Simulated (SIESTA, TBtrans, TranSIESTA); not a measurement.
# Transport through 5 atomic layers of GaAs(001), As-terminated, between Au(100) leads (relaxed at zero bias, lead layers held), part 5 of 6

A study of how the conductance of 5 atomic layers of GaAs(001), As-terminated, between Au(100) leads (relaxed at zero bias, lead layers held) changes with the level of theory. The current runs along the third cell vector; the first and last atoms are layers of the leads.

SIESTA 5.4.2, TranSIESTA 5.4.2 and TBtrans 5.4.2; PBE, numerical atomic orbitals (DZP), PseudoDojo norm-conserving files converted to PSML; other levels are named step by step (the session's first sound run).

So far, transmission at the Fermi level: step 5 (transmission at zero bias, case PBE, DZP) 0.526; step 7 (case energy shift 0.02 Ry) 0.527. Also open channels of the lead: step 5 1.92.

## Step 9: Transmission at zero bias, case basis TZP, energy shift 0.002 Ry

This step: PBE, numerical atomic orbitals (TZP), PseudoDojo norm-conserving files converted to PSML; open system by non-equilibrium Green functions (TBtrans 5.4.2).

TBT.fdf reads:

```
TS.Voltage 0 eV
%block TBT.k
  12 0 0 0.0
  0 12 0 0.0
  0 0 1 0.0
%endblock TBT.k
%block TBT.Contour.line
  from -1.02 eV to 1.02 eV
  delta 0.04 eV
  method mid-rule
%endblock TBT.Contour.line
TBT.T.Bulk true
TBT.DOS.Gf true
TBT.T.Eig 0
TBT.Elecs.Eta 0.0001 eV
%include DEV.fdf
```

The run is started by

```console
$ OMP_NUM_THREADS=1 mpirun -n 4 tbtrans TBT.fdf > long.tbt0.out
```

Output:

```text
[set-up: chosen lines alone; mixer, timer, moment and ruler lines and repeats of a warning are left out throughout]
                           *  WELCOME TO TBtrans  *
reinit: Reading from file TBT.fdf
reinit: System Label: DEV
tbt: Number of transport k-points = 74
tbt: Electronic temperature (reference)             =  300.0000 K
tbt: No applied bias
tbt:           >> Electrodes <<
tbt: >> Left
tbt:   Chemical shift                               =    0.000000 eV
tbt:   Electronic temperature                       =  300.000000 K
[...]
tbt:   Electronic temperature                       =  300.000000 K
tbt:   Electrode self-energy imaginary Eta          =  0.1000E-03 eV
ts:              >> TBtrans contour <<
 Left principal cell is perfect!
 Right principal cell is perfect!
Region (15): [A]-device
  [ 9 -- 23 ]
  [ 1 -- 8 ]
  [ 9 -- 16 ]
  [ 24 -- 31 ]
  [ 16 -- 23 ]
Region (3): [TRI] device region
tbt: [memory] sum of electrode and sparse: 24.667 MB
tbt: Estimated file size of DEV.TBT.nc: 10.995 MB
[...]
Currents (ensure entire Fermi function window):
Left -> Right, V [V] / I [A]:  0.00000     V /  0.00000     A
Left -> Right, V [V] / P [W]:  0.00000     V /  0.00000     W
```

Elapsed: 15 min, on 4 MPI ranks of Arm Neoverse V1, shared host; peak memory 0.29 GiB.

One spin. Transmission against energy, zero at the Fermi level:

```
energy (eV)  transmission
     -1.000         0.447
     -0.920         0.440
     -0.880         0.447
     -0.800         0.488
     -0.720         0.515
     -0.640         0.496
     -0.600         0.485
     -0.520         0.447
     -0.440         0.427
     -0.360         0.420
     -0.320         0.431
     -0.240         0.473
     -0.160         0.513
     -0.120         0.534
     -0.080         0.542
     -0.040         0.540
      0.000         0.534
      0.040         0.534
      0.120         0.536
      0.160         0.523
      0.240         0.521
      0.320         0.512
      0.360         0.528
      0.440         0.546
      0.520         0.556
      0.600         0.567
      0.640         0.573
      0.720         0.585
      0.800         0.600
      0.880         0.616
      0.920         0.623
      1.000         0.637
```

The conductance is 0.536 G0, 1.5 % over that of the case PBE, DZP. Per area that is a resistance of 0.00419 Ω µm², or 3.02 fΩ m² once the contact resistance of the lead's 1.917 channels (thermal mean) is taken off.

## Step 10: Self-consistent junction, 0 V, case basis SZP

This step: PBE, numerical atomic orbitals (SZP), PseudoDojo norm-conserving files converted to PSML; open system by non-equilibrium Green functions (TranSIESTA 5.4.2).

Changed here: basis SZP. A smaller basis is cheaper as a rule and a larger one more complete; the conductance shows what that is worth. The electrode was run again at this level first.

DEV.fdf reads:

```
SystemLabel DEV
NumberOfAtoms 31
NumberOfSpecies 3
%block ChemicalSpeciesLabel
  1 79 Au
  2 33 As
  3 31 Ga
%endblock ChemicalSpeciesLabel
LatticeConstant 1.0 Ang
%block LatticeVectors
  4.170000 0.000000 0.000000
  0.000000 4.170000 0.000000
  0.000000 0.000000 33.843498
%endblock LatticeVectors
AtomicCoordinatesFormat Ang
%block AtomicCoordinatesAndAtomicSpecies
  0.000000 0.000000 1.042500 1
  2.085000 2.085000 1.042500 1
  2.085000 0.000000 3.127500 1
  0.000000 2.085000 3.127500 1
  0.000000 0.000000 5.212500 1
  2.085000 2.085000 5.212500 1
  2.085000 0.000000 7.297500 1
  0.000000 2.085000 7.297500 1
  0.000000 0.000000 9.311103 1
  2.085000 2.085000 9.296166 1
  2.085000 0.000000 11.217190 1
  0.000000 2.085000 11.473807 1
  0.000000 0.000000 13.072879 2
  2.085000 0.000000 14.497499 3
  2.085000 2.085000 15.883088 2
  -0.000000 2.085000 17.271809 3
  0.000000 0.000000 18.705725 2
  2.085000 0.000000 20.311167 1
  0.000000 2.085000 20.577560 1
  0.000000 -0.000000 22.487768 1
  2.085000 2.085000 22.515558 1
  2.085000 0.000000 24.528933 1
  0.000000 2.085000 24.528163 1
  0.000000 0.000000 26.545998 1
  2.085000 2.085000 26.545998 1
  2.085000 0.000000 28.630998 1
  0.000000 2.085000 28.630998 1
  0.000000 0.000000 30.715998 1
  2.085000 2.085000 30.715998 1
  2.085000 0.000000 32.800998 1
  0.000000 2.085000 32.800998 1
%endblock AtomicCoordinatesAndAtomicSpecies
XC.Functional GGA
XC.Authors PBE
PAO.BasisSize SZP
PAO.EnergyShift 0.01 Ry
PAO.SplitNorm 0.15
Mesh.Cutoff 300 Ry
ElectronicTemperature 300 K
Spin non-polarized
MaxSCFIterations 200
SCF.MustConverge true
SCF.DM.Tolerance 0.002
SCF.H.Tolerance 0.03 eV
TS.SCF.DM.Tolerance 0.0001
TS.SCF.H.Tolerance 2.205e-04 Ry
SCF.Mixer.Method Pulay
SCF.Mixer.Weight 0.05
SCF.Mixer.History 10
WriteMullikenPop 1
%block kgrid.MonkhorstPack
  6 0 0 0.0
  0 6 0 0.0
  0 0 2 0.0
%endblock kgrid.MonkhorstPack
%block TS.Elecs
  Left
  Right
%endblock TS.Elecs
%block TS.Elec.Left
  HS ELEC.TSHS
  DM-init bulk
  chemical-potential Left
  semi-inf-direction -A3
  electrode-position 1
  bulk true
  Eta 0.0001 eV
  Out-of-core true
  tbt.Out-of-core false
%endblock TS.Elec.Left
%block TS.Elec.Right
  HS ELEC.TSHS
  DM-init bulk
  chemical-potential Right
  semi-inf-direction +A3
  electrode-position end -1
  bulk true
  Eta 0.0001 eV
  Out-of-core true
  tbt.Out-of-core false
%endblock TS.Elec.Right
%block TS.ChemPots
  Left
  Right
%endblock TS.ChemPots
%block TS.ChemPot.Left
  mu V/2
  contour.eq
    begin
      C-Left
      T-Left
    end
%endblock TS.ChemPot.Left
%block TS.Contour.C-Left
  part circle
  from -130.0 eV + V/2 to -10 kT + V/2
  points 40
  method g-legendre
%endblock TS.Contour.C-Left
%block TS.Contour.T-Left
  part tail
  from prev to inf
  points 10
  method g-fermi
%endblock TS.Contour.T-Left
%block TS.ChemPot.Right
  mu -V/2
  contour.eq
    begin
      C-Right
      T-Right
    end
%endblock TS.ChemPot.Right
%block TS.Contour.C-Right
  part circle
  from -130.0 eV - V/2 to -10 kT - V/2
  points 40
  method g-legendre
%endblock TS.Contour.C-Right
%block TS.Contour.T-Right
  part tail
  from prev to inf
  points 10
  method g-fermi
%endblock TS.Contour.T-Right
TS.Elecs.Neglect.Principal true
TS.Contours.Eq.Pole 2.5 eV
%block TS.Contours.nEq
  neq
%endblock TS.Contours.nEq
%block TS.Contour.nEq.neq
  part line
  from -|V|/2 - 5 kT to |V|/2 + 5 kT
  delta 0.02 eV
  method mid-rule
%endblock TS.Contour.nEq.neq
Diag.ParallelOverK true
SaveElectrostaticPotential true
DM.UseSaveDM true
SolutionMethod transiesta
TS.Voltage 0 eV
TS.SCF.dQ.Converge false
TS.Contours.nEq.Eta 0.005 eV
```

The run is started by

```console
$ OMP_NUM_THREADS=1 mpirun -n 4 siesta DEV.fdf > szp.scf0.out
```

Output:

```text
[...]
initatomlists: Number of atoms, orbitals, and projectors:     31   408   740
siesta: k-grid: Number of k-points = 46
ts: Voltage                                         =    0.0000 Volts
Attempting to read DM, EDM from TSDE file... Failed...
Attempting to read DM from file... Failed...
InitMesh: MESH = 48 x 48 x 360 = 829440
[...]
iscf     Eharris(eV)        E_KS(eV)     FreeEng(eV)     dDmax    Ef(eV) dHmax(eV)
[...]
ts-scf:   12  -137111.468544  -137111.423084  -137111.423084  0.001104 -2.297322  0.162185
[...]
ts-scf:   14  -137111.417756  -137111.413641  -137111.413641  0.000077 -2.297322  0.006942
ts-q:   259.620   150.564     1.431   150.564     1.431  0.459E-01
ts-scf:   15  -137111.411107  -137111.412409  -137111.412409  0.000024 -2.297322  0.002193
[...]
SCF Convergence by DM+H criterion
max |DM_out - DM_in|         :     0.0000239921
max |H_out - H_in|      (eV) :     0.0021926760
     Q(TS) - Q(dev)          :     0.0459148868
SCF cycle converged after 15 iterations
Total charge                  [Q]  :    565.04591
Excess charge                [dQ]  :  4.59149E-02
siesta:         Total = -117621.510529
siesta:         Fermi =      -2.297322
Job completed
```

The job ended after 3.4 min (4 MPI ranks; peak memory 1.1 GiB).

The open region is not held to a fixed charge; it ends 0.046 electron over neutrality, which can shift levels. The largest force on an atom between the electrode layers and over 3 Å from them is 0.55 eV/Å.

## Step 11: Transmission at zero bias, case basis SZP

This step: PBE, numerical atomic orbitals (SZP), PseudoDojo norm-conserving files converted to PSML; open system by non-equilibrium Green functions (TBtrans 5.4.2).

TBT.fdf is that of step 9.

The run is started by

```console
$ OMP_NUM_THREADS=1 mpirun -n 4 tbtrans TBT.fdf > szp.tbt0.out
```

Output:

```text
[set-up: chosen lines alone; mixer, timer, moment and ruler lines and repeats of a warning are left out throughout]
                           *  WELCOME TO TBtrans  *
reinit: Reading from file TBT.fdf
reinit: System Label: DEV
tbt: Number of transport k-points = 74
tbt: Electronic temperature (reference)             =  300.0000 K
tbt: No applied bias
tbt:           >> Electrodes <<
tbt: >> Left
tbt:   Chemical shift                               =    0.000000 eV
tbt:   Electronic temperature                       =  300.000000 K
[...]
tbt:   Electronic temperature                       =  300.000000 K
tbt:   Electrode self-energy imaginary Eta          =  0.1000E-03 eV
ts:              >> TBtrans contour <<
 Left principal cell is perfect!
 Right principal cell is perfect!
Region (15): [A]-device
  [ 9 -- 23 ]
  [ 1 -- 8 ]
  [ 9 -- 14 ]
  [ 24 -- 31 ]
  [ 17 -- 23 ]
Region (3): [TRI] device region
tbt: [memory] sum of electrode and sparse: 6.171 MB
tbt: Estimated file size of DEV.TBT.nc: 5.925 MB
[...]
Currents (ensure entire Fermi function window):
Left -> Right, V [V] / I [A]:  0.00000     V /  0.00000     A
Left -> Right, V [V] / P [W]:  0.00000     V /  0.00000     W
```

The job ended after 2.3 min (4 MPI ranks; peak memory 0.19 GiB).

One spin. Table of transmission by energy, zero at the Fermi level:

energy (eV), transmission and a bar from the least value:
```
   -1.000      0.427 #####
   -0.960      0.433 ######
   -0.880      0.473 ############
   -0.840      0.483 ##############
   -0.800      0.506 #################
   -0.720      0.490 ###############
   -0.680      0.479 #############
   -0.640      0.460 ##########
   -0.560      0.421 ####
   -0.520      0.407 ##
   -0.440      0.395 
   -0.400      0.399 #
   -0.360      0.410 ##
   -0.280      0.438 #######
   -0.240      0.461 ##########
   -0.200      0.484 ##############
   -0.120      0.513 ##################
   -0.080      0.512 ##################
   -0.040      0.505 #################
    0.000      0.504 #################
    0.040      0.506 #################
    0.080      0.500 ################
    0.120      0.489 ###############
    0.200      0.493 ###############
    0.240      0.493 ###############
    0.280      0.486 ##############
    0.360      0.511 ##################
    0.400      0.512 ##################
    0.440      0.534 ######################
    0.520      0.530 #####################
    0.560      0.532 #####################
    0.640      0.540 ######################
    0.680      0.545 #######################
    0.720      0.550 ########################
    0.800      0.560 ##########################
    0.840      0.566 ###########################
    0.880      0.575 ############################
    0.960      0.588 ##############################
    1.000      0.588 ##############################
```

The conductance is 0.505 G0, 4.4 % under that of the case PBE, DZP. Per area that is a resistance of 0.00445 Ω µm², or 3.26 fΩ m² once the contact resistance of the lead's 1.885 channels (thermal mean) is taken off.

## Step 12: The junction at zero bias, case basis DZ

This step: PBE, numerical atomic orbitals (DZ), PseudoDojo norm-conserving files converted to PSML; open system by non-equilibrium Green functions (TranSIESTA 5.4.2).

Changed here: basis DZ. A smaller basis is cheaper as a rule and a larger one more complete; the conductance shows what that is worth. The electrode was run again at this level first.

Edit DEV.fdf of step 10 so:

```diff
@@ -50,3 +50,3 @@
 XC.Authors PBE
-PAO.BasisSize SZP
+PAO.BasisSize DZ
 PAO.EnergyShift 0.01 Ry
```

The run is started by

```console
$ OMP_NUM_THREADS=1 mpirun -n 4 siesta DEV.fdf > dz.scf0.out
```

Output:

```text
[...]
initatomlists: Number of atoms, orbitals, and projectors:     31   481   740
siesta: k-grid: Number of k-points = 46
ts: Voltage                                         =    0.0000 Volts
Attempting to read DM, EDM from TSDE file... Failed...
Attempting to read DM from file... Failed...
InitMesh: MESH = 48 x 48 x 360 = 829440
[...]
iscf     Eharris(eV)        E_KS(eV)     FreeEng(eV)     dDmax    Ef(eV) dHmax(eV)
[...]
ts-scf:   12  -137371.036853  -137370.465343  -137370.465343  0.025569 -1.094106  0.078108
[...]
ts-scf:   14  -137370.418499  -137370.422522  -137370.422522  0.000434 -1.094106  0.001481
ts-q:   261.140   152.311    -0.162   152.311    -0.235  0.544E-01
ts-scf:   15  -137370.423613  -137370.423071  -137370.423071  0.000026 -1.094106  0.000497
[...]
SCF Convergence by DM+H criterion
max |DM_out - DM_in|         :     0.0000256965
max |H_out - H_in|      (eV) :     0.0004969465
     Q(TS) - Q(dev)          :     0.0543555319
SCF cycle converged after 15 iterations
Total charge                  [Q]  :    565.05436
Excess charge                [dQ]  :  5.43555E-02
siesta:         Total = -117593.379904
siesta:         Fermi =      -1.094106
Job completed
```

Wall time 4.3 min (4 MPI ranks); peak memory 1.1 GiB.

The open region is not held to a fixed charge; it ends 0.054 electron over neutrality, which can shift levels.

## Step 13: T(E) at 0 V, case basis DZ

This step: PBE, numerical atomic orbitals (DZ), PseudoDojo norm-conserving files converted to PSML; open system by non-equilibrium Green functions (TBtrans 5.4.2).

TBT.fdf is that of step 11.

The run is started by

```console
$ OMP_NUM_THREADS=1 mpirun -n 4 tbtrans TBT.fdf > dz.tbt0.out
```

Output:

```text
[set-up: chosen lines alone; mixer, timer, moment and ruler lines and repeats of a warning are left out throughout]
                           *  WELCOME TO TBtrans  *
reinit: Reading from file TBT.fdf
reinit: System Label: DEV
tbt: Number of transport k-points = 74
tbt: Electronic temperature (reference)             =  300.0000 K
tbt: No applied bias
tbt:           >> Electrodes <<
tbt: >> Left
tbt:   Chemical shift                               =    0.000000 eV
tbt:   Electronic temperature                       =  300.000000 K
[...]
tbt:   Electronic temperature                       =  300.000000 K
tbt:   Electrode self-energy imaginary Eta          =  0.1000E-03 eV
ts:              >> TBtrans contour <<
 Left principal cell is perfect!
 Right principal cell is perfect!
Region (15): [A]-device
  [ 9 -- 23 ]
  [ 1 -- 8 ]
  [ 9 -- 14 ]
  [ 24 -- 31 ]
  [ 17 -- 23 ]
Region (3): [TRI] device region
tbt: [memory] sum of electrode and sparse: 5.487 MB
tbt: Estimated file size of DEV.TBT.nc: 6.976 MB
[...]
Currents (ensure entire Fermi function window):
Left -> Right, V [V] / I [A]:  0.00000     V /  0.00000     A
Left -> Right, V [V] / P [W]:  0.00000     V /  0.00000     W
```

Run time: 4.1 min. Hardware: 4 MPI ranks; peak memory 0.19 GiB.

One spin. Table of transmission by energy, zero at the Fermi level:

energy (eV), transmission and a bar from the least value:
```
   -1.000      0.472 #####
   -0.960      0.485 #######
   -0.880      0.506 ##########
   -0.840      0.529 ##############
   -0.800      0.521 #############
   -0.720      0.503 ##########
   -0.680      0.485 #######
   -0.640      0.469 ####
   -0.560      0.449 #
   -0.520      0.445 
   -0.440      0.457 ##
   -0.400      0.467 ####
   -0.360      0.476 #####
   -0.280      0.499 #########
   -0.240      0.507 ###########
   -0.200      0.508 ###########
   -0.120      0.496 #########
   -0.080      0.484 #######
   -0.040      0.473 #####
    0.000      0.475 #####
    0.040      0.476 #####
    0.080      0.475 #####
    0.120      0.467 ####
    0.200      0.464 ###
    0.240      0.476 #####
    0.280      0.488 #######
    0.360      0.522 #############
    0.400      0.533 ###############
    0.440      0.541 #################
    0.520      0.553 ###################
    0.560      0.558 ####################
    0.640      0.567 #####################
    0.680      0.572 ######################
    0.720      0.576 #######################
    0.800      0.591 #########################
    0.840      0.597 ##########################
    0.880      0.603 ###########################
    0.960      0.614 #############################
    1.000      0.619 ##############################
```

The conductance is 0.476 G0, 9.9 % under that of the case PBE, DZP. Per area that is a resistance of 0.00472 Ω µm², or 3.62 fΩ m² once the contact resistance of the lead's 2.035 channels (thermal mean) is taken off.

## Step 14: The ladder of levels

This step: transmission of one junction over levels of basis, functional and code, with cost (SIESTA post-processed).

The levels are set side by side. They share one geometry, unless a row names other leads, so they differ by the settings that each row names.

Times from shared hosts. Ladder, by row:

```csv
level,program,"T at E_F, sum over listed spins",conductance (G0),r.m.s. of T(E) from the first row,"core-minutes, all zero-bias steps"
"PBE, DZP",TBtrans,0.5259,0.5282,0,59.22
energy shift 0.02 Ry,TBtrans,0.5265,0.5299,0.005689,54.18
"basis TZP, energy shift 0.002 Ry",TBtrans,0.5343,0.5361,0.009781,184.2
basis SZP,TBtrans,0.5039,0.5047,0.02249,23.27
basis DZ,TBtrans,0.4751,0.4757,0.0332,34.47
```

1e-10 stands for smaller values and for energies where a level's lead has no channel. Transmission against energy, zero at the Fermi level:

```csv
energy (eV),"PBE, DZP",energy shift 0.02 Ry,"basis TZP, energy shift 0.002 Ry",basis SZP,basis DZ
-1.000,0.422,0.423,0.447,0.427,0.472
-0.920,0.445,0.450,0.440,0.442,0.495
-0.840,0.477,0.479,0.462,0.483,0.529
-0.760,0.502,0.489,0.496,0.497,0.515
-0.680,0.493,0.494,0.506,0.479,0.485
-0.600,0.471,0.466,0.485,0.438,0.457
-0.520,0.433,0.426,0.447,0.407,0.445
-0.440,0.410,0.416,0.427,0.395,0.457
-0.360,0.420,0.420,0.420,0.410,0.476
-0.280,0.449,0.451,0.449,0.438,0.499
-0.200,0.492,0.493,0.491,0.484,0.508
-0.120,0.523,0.531,0.534,0.513,0.496
-0.040,0.528,0.529,0.540,0.505,0.473
0.000,0.526,0.527,0.534,0.504,0.475
0.040,0.532,0.535,0.534,0.506,0.476
0.120,0.520,0.525,0.536,0.489,0.467
0.200,0.515,0.520,0.514,0.493,0.464
0.280,0.511,0.518,0.518,0.486,0.488
0.360,0.528,0.541,0.528,0.511,0.522
0.440,0.554,0.548,0.546,0.534,0.541
0.520,0.548,0.556,0.556,0.530,0.553
0.600,0.558,0.566,0.567,0.536,0.563
0.680,0.570,0.578,0.579,0.545,0.572
0.760,0.584,0.589,0.593,0.555,0.584
0.840,0.601,0.605,0.609,0.566,0.597
0.920,0.617,0.623,0.623,0.581,0.608
1.000,0.629,0.624,0.637,0.588,0.619
```

(Part 5 of 6 ends here.)

[Logs are printed without paths, hosts, clocks, repeated set-up lines and the standing remarks that a program may print on its own settings, such as how far it seeks lower states.]

[Hosts, paths, dates, database ids (printed as entryN), source tags and the programs' standing remarks are cut or masked in the printed files.]

[The hand estimate by Mott's formula is printed only where it lies within 25 % of the full integral.]
